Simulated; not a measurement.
# How fast states decay through ScNO4

Wanted: the relaxed cell of ScNO4, its band edges and its decay constants. It is built by putting N for As, Sc for Al in the AlAsO4 structure of space group I-4, with the volume rescaled by atomic radii. The parent structure comes from the Materials Project.

Main program and level: unnamed code; PBE DFT, plane waves, PAW files, in the first sound run; inputs show where later runs differ.

The structure was built from a prototype and need not be the compound's stable phase.

### Step 1. The starting structure

The structure is tetragonal, space group I-4 (No. 82). Conventional cell: a = 5.156 Å, b = 5.156 Å, c = 7.644 Å, α = 90.00°, β = 90.00°, γ = 90.00°. Nearest to Sc lie 4 O at 1.77 Å. Nearest to N lie 4 O at 1.71 Å. O has 1 N at 1.71 Å and 1 Sc at 1.77 Å nearest. It derives from AlAsO4. N for As, Sc for Al in the AlAsO4 structure of space group I-4. Farther neighbours and most contacts between anions are not listed.

### Step 2. Cell and atoms at rest

The substituted atoms don't fit the parent's cell, so cell and atoms relax together. A small smearing keeps the run stable in case the gap closes on the way.

File input.yaml:

```yaml
crystal:
  lattice:
    - [-2.5780901527, 2.5780901527, 3.8219622469]
    - [2.5780901527, -2.5780901527, 3.8219622469]
    - [2.5780901527, 2.5780901527, -3.8219622469]
  atoms:
    - { symbol: Sc, position: [0.0, 0.0, 0.0] }
    - { symbol: "N", position: [0.75, 0.25, 0.5] }
    - { symbol: O, position: [0.86716556, 0.25622581, 0.87258609] }
    - { symbol: O, position: [0.74377419, 0.61636028, 0.61093975] }
    - { symbol: O, position: [0.38363972, 0.99457947, 0.12741391] }
    - { symbol: O, position: [0.00542053, 0.13283444, 0.38906025] }
kpoints:
  mp_grid: { grid: [6, 6, 6] }
scf:
  occupations: { method: gaussian, width: 0.03 }
hamiltonian:
  xc: pbe
output:
  forces: true
  stress: true
relax:
  f_tol: 0.02
  max_steps: 60
  cell: {}
```

Run with:

```bash
dft run input.yaml --threads 2 --pin off --max-ram 4096MiB --backend cpu --events-out ev --progress --plain --runs-dir out
```

Numbers of over 12 decimals in the logs are rounded to 6 here.

Log:

```text
Engine: dft, x86_64-unknown-linux-gnu
Pseudopotentials: kind: paw
Pseudopotential: Sc, paw, valence charge 11, recommended cutoff 420 eV (normal), Sc.paw
Pseudopotential: N, paw, valence charge 5, recommended cutoff 420 eV (normal), N.paw
Pseudopotential: O, paw, valence charge 6, recommended cutoff 420 eV (normal), O.paw
Functional definition: PBE
  parameter kappa = 0.804
  parameter beta = 0.066725
  exchange = pbe_x(kappa = kappa, mu = beta*pi^2/3)
  correlation = pbe_c(beta = beta)
Crystal: 6 atoms, lattice volume = 101.611 Å³
Basis set: ecut = 420 eV, 1981 PW (Γ), exchange–correlation on 72×72×72 points (8 copies of the dense FFT grid, shifted against one another)
Bands: 26, of which v1, the nominal top of the filled ones, is band 20 counted from 1 (19 counted from 0)
Symmetry: 4 space group operations
Space group: I-4 (ITA 82), of the structure as read, at distance tolerance 4.7e-5 Å
k-points: 36 of 216 (time reversal used)
Non-local potential: Sc, projectors of the file, l = 0: 3, l = 1: 2, l = 2: 3, l = 3: 1
Non-local potential: N, projectors of the file, l = 0: 2, l = 1: 2, l = 2: 1
Non-local potential: O, projectors of the file, l = 0: 2, l = 1: 2, l = 2: 1
PAW form: soft (Blöchl's): semilocal exchange-correlation on the pseudo side does not see the compensation charge
PAW one-centre angular grid: Sc, 590 points (default); XC on 64 Gauss nodes
PAW one-centre angular grid: N, 110 points (default); XC on 64 Gauss nodes
PAW one-centre angular grid: O, 110 points (default); XC on 64 Gauss nodes
Initial density: superposition of atomic densities (neutral atoms: chi_scale 0, normalization atom), corrected by the library's trained network
Initial wavefunctions: pseudopotential atomic-orbital guess
Functional: x = pbe(κ = 0.804, μ = 0.219515), c = pbe(β = 0.066725)
SCF iter   1: F=—  HF=-4780.330205 eV  |F-HF|=—  |Δ(HF+E_count)|=         —  Δρ=1.10e-2  dr2=5.50e-2  ethr=1.77e-3  ⟨swp⟩=4.3  Hψ=3905  notcnv=0
preconditioner: auto → none  [insulator: Δε(μ)=0.587 eV  Ē_g=13.833 eV  σ=0.030 eV  W_gap=1.00  n_scr=14 (ndim 8)  ℏωp=22.7 eV  f_vac=0.311  D(μ)=0.00/eV (n_scr^D=0)  ε∞_Penn≈3.7]
SCF iter   2: F=—  HF=-4780.337382 eV  |F-HF|=—  |Δ(HF+E_count)|=   7.18e-3  Δρ=9.28e-3  dr2=9.43e-2  ethr=1.38e-4  ⟨swp⟩=2.9  Hψ=1865  notcnv=0  defer=72
SCF iter   3: F=—  HF=-4780.325227 eV  |F-HF|=—  |Δ(HF+E_count)|=   1.22e-2  Δρ=3.95e-3  dr2=1.53e-2  ethr=1.38e-4  ⟨swp⟩=2.0  Hψ=1440  notcnv=0  defer=72
SCF iter   4: F=—  HF=-4780.323809 eV  |F-HF|=—  |Δ(HF+E_count)|=   1.42e-3  Δρ=1.12e-3  dr2=8.76e-4  ethr=3.83e-5  ⟨swp⟩=2.0  Hψ=972  notcnv=0  defer=72
SCF iter   5: F=—  HF=-4780.323951 eV  |F-HF|=—  |Δ(HF+E_count)|=   1.41e-4  Δρ=3.27e-4  dr2=1.03e-4  ethr=2.19e-6  ⟨swp⟩=2.9  Hψ=1437  notcnv=0  defer=72
SCF iter   6: F=—  HF=-4780.323947 eV  |F-HF|=—  |Δ(HF+E_count)|=   3.50e-6  Δρ=5.37e-5  dr2=1.17e-6  ethr=2.58e-7  ⟨swp⟩=2.3  Hψ=1414  notcnv=0  defer=72
SCF iter   7: F=—  HF=-4780.323945 eV  |F-HF|=—  |Δ(HF+E_count)|=   2.48e-6  Δρ=1.35e-5  dr2=5.84e-8  ethr=2.50e-10  ⟨swp⟩=3.0  Hψ=3779  notcnv=0
SCF iter   8: F=-4780.323945 eV  HF=-4780.323945 eV  |F-HF|=4.36e-9  |Δ(HF+E_count)|=   1.35e-7  Δρ=2.58e-6  dr2=2.15e-9  ethr=1.46e-10  ⟨swp⟩=2.0  Hψ=2919  notcnv=0
SCF 1 converged in 8 iterations: F = -4780.323945 eV  dr2 = 2.15e-9
  greatest PAW one-centre occupation: 0.998 electrons in one spin orbital (limit 2), on the Sc atom at site 0 (counted from 0), in its partial waves of l = 0
relax step   1: F+E_penalty+E_count = -4780.32394471 eV  Δ(F+E_penalty+E_count) = +0.000e0 eV  max|allowed force component| = 7.219e0 eV/Å  Δτ_max = 0.0000 Å  P = +2.871 GPa  Ω = 101.611 Å³  (8 SCF iters, dr2 threshold 1.00e-7 eV, accepted)
Crystal: 6 atoms, lattice volume = 98.509 Å³
Basis set: ecut = 420 eV, 1925 PW (Γ), exchange–correlation on 72×72×72 points (8 copies of the dense FFT grid, shifted against one another)
Initial density: handed on by an earlier stage of this run
Initial wavefunctions: those handed on with the density
SCF iter   1: F=—  HF=-4785.525658 eV  |F-HF|=—  |Δ(HF+E_count)|=         —  Δρ=8.09e-2  dr2=2.28e0  ethr=3.10e-3  ⟨swp⟩=6.9  Hψ=4051  notcnv=0
preconditioner: auto → none  [insulator: Δε(μ)=3.199 eV  Ē_g=15.585 eV  σ=0.030 eV  W_gap=1.00  n_scr=14 (ndim 8)  ℏωp=23.1 eV  f_vac=0.309  D(μ)=0.00/eV (n_scr^D=0)  ε∞_Penn≈3.2]
SCF iter   2: F=—  HF=-4785.355596 eV  |F-HF|=—  |Δ(HF+E_count)|=   1.70e-1  Δρ=4.51e-2  dr2=1.20e0  ethr=3.10e-3  ⟨swp⟩=3.0  Hψ=1997  notcnv=0  defer=64
SCF iter   3: F=—  HF=-4785.117935 eV  |F-HF|=—  |Δ(HF+E_count)|=   2.38e-1  Δρ=2.39e-2  dr2=8.96e-2  ethr=3.00e-3  ⟨swp⟩=3.0  Hψ=1522  notcnv=0  defer=64
SCF iter   4: F=—  HF=-4785.141709 eV  |F-HF|=—  |Δ(HF+E_count)|=   2.38e-2  Δρ=6.68e-3  dr2=2.14e-2  ethr=2.24e-4  ⟨swp⟩=3.0  Hψ=1912  notcnv=0  defer=69
SCF iter   5: F=—  HF=-4785.140004 eV  |F-HF|=—  |Δ(HF+E_count)|=   1.70e-3  Δρ=1.67e-3  dr2=1.87e-3  ethr=5.35e-5  ⟨swp⟩=3.0  Hψ=1493  notcnv=0  defer=69
SCF iter   6: F=—  HF=-4785.139844 eV  |F-HF|=—  |Δ(HF+E_count)|=   1.61e-4  Δρ=6.24e-4  dr2=8.46e-5  ethr=4.66e-6  ⟨swp⟩=2.0  Hψ=1299  notcnv=0  defer=69
SCF iter   7: F=—  HF=-4785.139874 eV  |F-HF|=—  |Δ(HF+E_count)|=   3.00e-5  Δρ=1.14e-4  dr2=5.77e-6  ethr=2.12e-7  ⟨swp⟩=2.7  Hψ=1569  notcnv=0  defer=69
SCF iter   8: F=-4785.139874 eV  HF=-4785.139874 eV  |F-HF|=8.64e-9  |Δ(HF+E_count)|=   1.60e-7  Δρ=9.11e-6  dr2=2.37e-8  ethr=1.50e-9  ⟨swp⟩=3.0  Hψ=3649  notcnv=0
SCF 2 converged in 8 iterations: F = -4785.139874 eV  dr2 = 2.37e-8
relax step   2: F+E_penalty+E_count = -4785.13987384 eV  Δ(F+E_penalty+E_count) = -4.816e0 eV  max|allowed force component| = 4.372e0 eV/Å  Δτ_max = 0.1690 Å  P = -4.701 GPa  Ω = 98.509 Å³  energy of the carried Pulay correction = +1.166e-2 eV  (8 SCF iters, dr2 threshold 6.00e-7 eV, accepted)
Crystal: 6 atoms, lattice volume = 92.958 Å³
Basis set: ecut = 420 eV, 1849 PW (Γ), exchange–correlation on 72×72×72 points (8 copies of the dense FFT grid, shifted against one another)
SCF iter   1: F=—  HF=-4787.156540 eV  |F-HF|=—  |Δ(HF+E_count)|=         —  Δρ=9.35e-2  dr2=3.34e0  ethr=3.10e-3  ⟨swp⟩=10.5  Hψ=5677  notcnv=0
preconditioner: auto → none  [insulator: Δε(μ)=5.116 eV  Ē_g=17.256 eV  σ=0.030 eV  W_gap=1.00  n_scr=14 (ndim 8)  ℏωp=23.7 eV  f_vac=0.309  D(μ)=0.00/eV (n_scr^D=0)  ε∞_Penn≈2.9]
SCF iter   2: F=—  HF=-4786.907457 eV  |F-HF|=—  |Δ(HF+E_count)|=   2.49e-1  Δρ=5.04e-2  dr2=2.36e0  ethr=3.10e-3  ⟨swp⟩=3.0  Hψ=2129  notcnv=0  defer=36
[...]
relax step  23: F+E_penalty+E_count = -4787.00760088 eV  Δ(F+E_penalty+E_count) = +3.625e-4 eV  max|allowed force component| = 1.472e-3 eV/Å  Δτ_max = 0.0024 Å  P = +0.011 GPa  Ω = 81.058 Å³  energy of the carried Pulay correction = +3.738e-3 eV  (8 SCF iters, accepted)
relax step  24: F+E_penalty+E_count = -4787.00417147 eV  Δ(F+E_penalty+E_count) = +3.429e-3 eV  max|allowed force component| = 1.741e-3 eV/Å  Δτ_max = 0.0000 Å  P = -0.005 GPa  Ω = 81.058 Å³  stress off target by 9.43e-2 GPa  SCF on the basis re-selected at this cell (its energy is not comparable with the rows above)  (7 SCF iters)
relax step  25: F+E_penalty+E_count = -4787.00738109 eV  Δ(F+E_penalty+E_count) = -3.210e-3 eV  max|allowed force component| = 4.627e-3 eV/Å  Δτ_max = 0.0125 Å  P = +0.028 GPa  Ω = 80.398 Å³  energy of the carried Pulay correction = +2.910e-3 eV  (7 SCF iters, dr2 threshold 2.22e-8 eV, accepted)
relax step  26: F+E_penalty+E_count = -4787.00711912 eV  Δ(F+E_penalty+E_count) = +2.620e-4 eV  max|allowed force component| = 2.530e-3 eV/Å  Δτ_max = 0.0008 Å  P = +0.000 GPa  Ω = 80.461 Å³  energy of the carried Pulay correction = +2.637e-3 eV  (6 SCF iters, dr2 threshold 7.63e-9 eV, accepted)
relax step  27: F+E_penalty+E_count = -4787.00474438 eV  Δ(F+E_penalty+E_count) = +2.375e-3 eV  max|allowed force component| = 2.350e-3 eV/Å  Δτ_max = 0.0000 Å  P = -0.006 GPa  Ω = 80.461 Å³  stress off target by 8.31e-2 GPa  SCF on the basis re-selected at this cell (its energy is not comparable with the rows above)  (7 SCF iters)
relax step  28: F+E_penalty+E_count = -4787.00710450 eV  Δ(F+E_penalty+E_count) = -2.360e-3 eV  max|allowed force component| = 1.379e-2 eV/Å  Δτ_max = 0.0101 Å  P = +0.010 GPa  Ω = 79.978 Å³  energy of the carried Pulay correction = +2.248e-3 eV  (7 SCF iters, dr2 threshold 1.73e-8 eV, accepted)
relax step  29: F+E_penalty+E_count = -4787.00508284 eV  Δ(F+E_penalty+E_count) = +2.022e-3 eV  max|allowed force component| = 1.366e-2 eV/Å  Δτ_max = 0.0000 Å  P = -0.031 GPa  Ω = 79.978 Å³  stress off target by 6.78e-2 GPa  SCF on the basis re-selected at this cell (its energy is not comparable with the rows above)  (7 SCF iters)
relax step  30: F+E_penalty+E_count = -4786.98681846 eV  Δ(F+E_penalty+E_count) = +1.826e-2 eV  max|allowed force component| = 3.966e-1 eV/Å  Δτ_max = 0.0182 Å  P = -1.936 GPa  Ω = 79.926 Å³  energy of the carried Pulay correction = +2.641e-4 eV  (8 SCF iters, dr2 threshold 1.15e-8 eV, rejected (line search))
relax step  31: F+E_penalty+E_count = -4787.00597037 eV  Δ(F+E_penalty+E_count) = -8.875e-4 eV  max|allowed force component| = 6.491e-3 eV/Å  Δτ_max = 0.0023 Å  P = +0.066 GPa  Ω = 79.799 Å³  energy of the carried Pulay correction = +8.186e-4 eV  (9 SCF iters, accepted)
relax step  32: F+E_penalty+E_count = -4787.00595693 eV  Δ(F+E_penalty+E_count) = +1.344e-5 eV  max|allowed force component| = 9.349e-4 eV/Å  Δτ_max = 0.0021 Å  P = -0.012 GPa  Ω = 79.816 Å³  energy of the carried Pulay correction = +7.697e-4 eV  (6 SCF iters, dr2 threshold 2.09e-8 eV, accepted)
relax step  33: F+E_penalty+E_count = -4787.00513785 eV  Δ(F+E_penalty+E_count) = +8.191e-4 eV  max|allowed force component| = 8.516e-4 eV/Å  Δτ_max = 0.0000 Å  P = -0.027 GPa  Ω = 79.816 Å³  stress off target by 6.45e-2 GPa  SCF on the basis re-selected at this cell (its energy is not comparable with the rows above)  (6 SCF iters)
relax step  34: F+E_penalty+E_count = -4787.00626597 eV  Δ(F+E_penalty+E_count) = -1.128e-3 eV  max|allowed force component| = 1.993e-3 eV/Å  Δτ_max = 0.0042 Å  P = -0.003 GPa  Ω = 79.588 Å³  energy of the carried Pulay correction = +1.050e-3 eV  (6 SCF iters, dr2 threshold 1.04e-8 eV, accepted)
iter 1 solved again at ethr=5.62e-8 eV; its pass at ethr=3.10e-3 eV (dr2=2.25e-5 eV) is discarded
SCF iter   1: F=—  HF=-4787.005447 eV  |F-HF|=—  |Δ(HF+E_count)|=         —  Δρ=3.78e-5  dr2=1.09e-7  ethr=5.62e-8  ⟨swp⟩=3.8  Hψ=6337  notcnv=0
preconditioner: auto → none  [insulator: Δε(μ)=3.458 eV  Ē_g=16.121 eV  σ=0.030 eV  W_gap=1.00  n_scr=14 (ndim 8)  ℏωp=25.7 eV  f_vac=0.185  D(μ)=0.00/eV (n_scr^D=0)  ε∞_Penn≈3.5]
SCF iter   2: F=—  HF=-4787.005460 eV  |F-HF|=—  |Δ(HF+E_count)|=   1.32e-5  Δρ=1.86e-5  dr2=3.83e-8  ethr=2.72e-10  ⟨swp⟩=2.4  Hψ=1553  notcnv=0
SCF iter   3: F=—  HF=-4787.005464 eV  |F-HF|=—  |Δ(HF+E_count)|=   3.58e-6  Δρ=8.54e-6  dr2=2.21e-8  ethr=9.58e-11  ⟨swp⟩=2.0  Hψ=1351  notcnv=0
SCF iter   4: F=—  HF=-4787.005465 eV  |F-HF|=—  |Δ(HF+E_count)|=   7.21e-7  Δρ=1.36e-6  dr2=4.18e-10  ethr=5.52e-11  ⟨swp⟩=2.1  Hψ=1346  notcnv=0
SCF iter   5: F=—  HF=-4787.005465 eV  |F-HF|=—  |Δ(HF+E_count)|=   1.57e-8  Δρ=5.49e-7  dr2=1.55e-10  ethr=1.05e-12  ⟨swp⟩=2.0  Hψ=1489  notcnv=0
SCF iter   6: F=-4787.005465 eV  HF=-4787.005465 eV  |F-HF|=6.73e-11  |Δ(HF+E_count)|=  4.15e-10  Δρ=1.85e-7  dr2=7.17e-12  ethr=1.00e-12  ⟨swp⟩=4.0  Hψ=3093  notcnv=0
SCF 35 converged in 6 iterations: F = -4787.005465 eV  dr2 = 7.17e-12
relax step  35: F+E_penalty+E_count = -4787.00546459 eV  Δ(F+E_penalty+E_count) = +8.014e-4 eV  max|allowed force component| = 1.945e-3 eV/Å  Δτ_max = 0.0000 Å  P = -0.014 GPa  Ω = 79.588 Å³  stress off target by 4.22e-2 GPa  SCF on the basis re-selected at this cell (its energy is not comparable with the rows above)  (6 SCF iters)
basis re-selected at this cell: Δ(F+E_penalty+E_count) = +8.014e-4 eV, ΔP = -0.010 GPa vs the last step (what re-selecting the basis moved, of the pressure what is left beyond the Pulay correction that the steps carried, after the strain that the cell walked since its last selection, with what the two solves' SCF thresholds leave and, on support functions, any second-order correction that the steps lacked; it is no m [...]
SCF converged after 6 iterations
Free energy (F): -4787.005465 eV
Harris-Foulkes:  -4787.005465 eV  (|F-HF|=6.73e-11)
Internal energy: -4787.005465 eV  (E = F + TS)
E sigma→0 (E₀):  -4787.005465 eV
Fermi energy:    4.864591 eV
--- Per-component energies (eV) ---
  E_band       = -376.170808
  E_kinetic    = 1090.700537
  E_local      = -3346.664285  (includes V_loc(G=0)·N_el)
  E_nonlocal   = 316.144654
  E_hartree    = 1208.678408
  E_xc         = -457.725856
  E_vxc        = -579.600203  (∫ρ·V_xc dr)
  E_paw        = -1712.154453  (= ΣΔE_a)
  E_vpaw       = -274.117985  (= ΣTr[D̂ρ^β])
  E_aug_tail   = 0.009643  (compensation charges beyond the density's cutoff)
  E_ewald      = -1885.994113
  E_smearing   = -0.000000  (= −TS)
  E_closure    = 0.000000  (closes the sum)
  Σ components = -4787.005465   (vs F -4787.005465, Δ=0.00e0)
--- Forces (eV/Å), atoms counted from 1 ---
  atom   1  Sc     0.00000000    -0.00000000     0.00000000
  atom   2  N      0.00000000    -0.00000000     0.00000000
  atom   3  O      0.00194522    -0.00044707    -0.00093846
  atom   4  O     -0.00044707    -0.00194522     0.00093846
  atom   5  O     -0.00194522     0.00044707    -0.00093846
  atom   6  O      0.00044707     0.00194522     0.00093846
  max |Σ_I F_I| component: 1.10e-16 eV/Å
--- Stress (GPa, compression-positive) ---
        0.000701      -0.000000       0.000000
        0.000000       0.000701       0.000000
        0.000000       0.000000      -0.042182
  P = ⅓ Tr σ = -0.0136 GPa (-0.136 kbar)
--- Relaxed structure (27 steps of the walk, 26 accepted, 8 SCFs on fresh bases) ---
  F+E_penalty+E_count = -4787.00546459 eV   max|allowed force component| = 1.945e-3 eV/Å   (the final SCF, on the basis selected at the relaxed cell)
  cell:  # Å, volume = 79.5877 Å³
    - [-2.494064, 2.494064, 3.198679]
    - [2.494064, -2.494064, 3.198679]
    - [2.494064, 2.494064, -3.198679]
  atoms:
    - { symbol: Sc, position: [-3.281791408857479e-19, -1.9259727904349164e-19, 4.531807304550075e-19] }
    - { symbol: N, position: [0.750000, 0.250000, 0.500000] }
    - { symbol: O, position: [0.794282, 0.289590, 0.824653] }
    - { symbol: O, position: [0.710410, 0.535063, 0.504692] }
    - { symbol: O, position: [0.464937, 0.969629, 0.175347] }
    - { symbol: O, position: [0.030371, 0.205718, 0.495308] }
```

Run time: 45 s. Hardware: 2 threads of AMD EPYC 9R45, shared host; peak memory 0.47 GiB.

Step by step (22 of 35):

```csv
step,energy less that of the first step (eV),largest force component (eV/Å),pressure (GPa),volume (Å³)
1,0.0000,7.2189,2.87,101.61
3,-6.1997,2.4592,10.46,92.96
4,-6.5117,1.1664,-2.17,97.00
6,-6.6161,0.1481,0.55,95.30
7,-6.6321,0.1641,0.60,94.20
9,-6.6916,0.0141,0.15,87.31
11,-6.6925,0.0093,0.00,87.22
12*,-6.6678,0.0091,-0.58,87.22
14,-6.6909,0.0523,0.13,82.91
16,-6.6896,0.0016,0.00,83.37
17*,-6.6773,0.0019,-0.16,83.37
19,-6.6853,0.0004,0.00,81.72
20,-6.6845,0.0019,-0.02,81.93
22,-6.6840,0.0030,-0.01,80.97
24*,-6.6802,0.0017,0.00,81.06
25,-6.6834,0.0046,0.03,80.40
27*,-6.6808,0.0024,-0.01,80.46
29*,-6.6811,0.0137,-0.03,79.98
30,-6.6629,0.3966,-1.94,79.93
32,-6.6820,0.0009,-0.01,79.82
33*,-6.6812,0.0009,-0.03,79.82
35*,-6.6815,0.0019,-0.01,79.59
```

Relaxation steps marked * repeat the geometry before them on a plane-wave basis chosen anew for their cell, so energy and pressure can jump there. Other such steps can lie between the rows shown. Relaxation step 30 was tried and not accepted.

Forces are held to the 4 operations that the run works with; a distortion that breaks them can't arise in this run.

```csv
cell as run,before,after,change
a (Å),5.282,4.762,-9.9 %
b (Å),5.282,4.762,-9.9 %
c (Å),5.282,4.762,-9.9 %
α (°),121.57,116.83,-3.9 %
β (°),121.57,116.83,-3.9 %
γ (°),87.30,95.59,+9.5 %
volume (Å³/atom),16.94,13.26,-21.7 %
```

The atoms that moved most (Å, as changes of fractional coordinates times the final cell):

```csv
atom,dx,dy,dz,length
O3,0.145,-0.385,0.027,0.412
O4,-0.385,-0.145,-0.027,0.412
O5,-0.145,0.385,0.027,0.412
O6,0.385,0.145,-0.027,0.412
```

The relaxed structure:

```xyz
6
Lattice="-2.4941 2.4941 3.1987 2.4941 -2.4941 3.1987 2.4941 2.4941 -3.1987" Properties=species:S:1:pos:R:3 pbc="T T T"
Sc    0.0000    0.0000    0.0000
N     0.0000    2.4941    1.5993
O     0.7980    3.3155    0.8292
O     0.8214    1.6961    2.3695
O     1.6961   -0.8214    4.0278
O     1.6727    0.7980   -0.8292
```

Numbers from this step:

```yaml
free_energy: -4787.0055 eV
fermi_energy: 4.865 eV
pressure: -0.01359 GPa
```

The largest force component on a free atom ends at 0.0019 eV/Å.

### Step 3. Band edges

The energy window and the wavevectors of the next steps follow from the band edges, so these are searched first, off the mesh as well.

File input.yaml:

```yaml
crystal:
  lattice:
    - [-2.4940637108, 2.4940637108, 3.1986794891]
    - [2.4940637108, -2.4940637108, 3.1986794891]
    - [2.4940637108, 2.4940637108, -3.1986794891]
  atoms:
    - { symbol: Sc, position: [0.0, 0.0, 0.0] }
    - { symbol: "N", position: [0.75, 0.25, 0.5] }
    - { symbol: O, position: [0.7942820914, 0.2895898381, 0.824652886] }
    - { symbol: O, position: [0.7104101619, 0.5350630478, 0.5046922532] }
    - { symbol: O, position: [0.4649369522, 0.9696292054, 0.175347114] }
    - { symbol: O, position: [0.0303707946, 0.2057179086, 0.4953077468] }
kpoints:
  mp_grid: { grid: [6, 6, 6] }
  band_path: { path: [VBM, CBM], npoints: 30 }
scf:
  occupations: { method: fixed }
hamiltonian:
  xc: pbe
output:
  eigenvalues: true
  write_potential: true
  write_density: true
  volumetric_format: npy
```

Log:

```text
[...]
Crystal: 6 atoms, lattice volume = 79.588 Å³
Basis set: ecut = 420 eV, 1535 PW (Γ)
Bands: 26, of which v1, the nominal top of the filled ones, is band 20 counted from 1 (19 counted from 0)
Symmetry: 4 space group operations
[...]
k-points: 36 of 216 (time reversal used)
[...]
SCF iter   1: F=—  HF=-4787.021720 eV  |F-HF|=—  |Δ(HF+E_count)|=         —  Δρ=9.15e-3  dr2=7.95e-2  ethr=1.77e-3  ⟨swp⟩=3.1  Hψ=3586  notcnv=0  defer=59
[...]
SCF iter   8: F=-4787.005581 eV  HF=-4787.005581 eV  |F-HF|=9.30e-10  |Δ(HF+E_count)|=   1.39e-8  Δρ=2.79e-6  dr2=4.24e-9  ethr=2.50e-10  ⟨swp⟩=7.8  Hψ=2898  notcnv=0
SCF 1 converged in 8 iterations: F = -4787.005581 eV  dr2 = 4.24e-9
[...]
NSCF: frozen V_eff on 36 k-points
[...]
SCF converged after 8 iterations
Free energy (F): -4787.005581 eV
[...]
Internal energy: -4787.005581 eV  (E = F + TS)
E sigma→0 (E₀):  -4787.005581 eV
Fermi energy:    3.135605 eV
[...]
--- Band table (eV; the first three rows and the last of 36) ---
  k-point 0: bands = [... 16 lower, 2.0058, 2.5090, 2.7758, 2.7758, 7.3654, 7.7720, 8.6157, 8.6157, ... 2 higher]
  k-point 1: bands = [... 16 lower, 1.8870, 2.5446, 2.7874, 2.8385, 7.3882, 7.7199, 8.4858, 8.5702, ... 2 higher]
  k-point 2: bands = [... 16 lower, 1.7167, 2.5734, 2.7816, 2.9250, 7.2987, 7.7328, 8.2625, 8.4543, ... 2 higher]
  k-point 35: bands = [... 16 lower, 1.3246, 2.7249, 2.9909, 2.9909, 6.5932, 7.8106, 8.0495, 8.0495, ... 2 higher]
```

Run time: 4.3 s. Hardware: 2 threads; peak memory 0.4 GiB; 8.4 s of CPU time.

Numbers from this step:

- free energy: -4787.0056 eV
- Fermi energy: 3.136 eV
- gap on the k-mesh: 3.458 eV
- gap on path: 3.444 eV, by band count; negative where bands overlap
- direct gap on path: 3.602 eV
- edge places on path: 0, 2.646 1/A along the path

Electronic bands along the path, in eV, zero at the Fermi level (highest filled level under fixed occupations); v1 is the highest filled band, c1 the lowest empty one:

```csv
point,v4,v3,v2,v1,c1,c2,c3,c4
VBM,-1.56,-0.52,-0.42,0.01,3.94,4.50,4.89,5.27
halfway,-1.33,-0.63,-0.44,-0.06,4.13,4.51,5.04,5.25
CBM,-1.81,-0.41,-0.14,-0.14,3.46,4.67,4.91,4.91
```

The searched edges give 3.44 eV, against 3.46 eV on the mesh.

(Part 1 of 2 ends here.)

[Logs are printed without paths, hosts, clocks, repeated set-up lines and the standing remarks that a program may print on its own settings, such as how far it seeks lower states.]

[Hosts, paths, dates, database ids (printed as entryN), source tags and the programs' standing remarks are cut or masked in the printed files.]
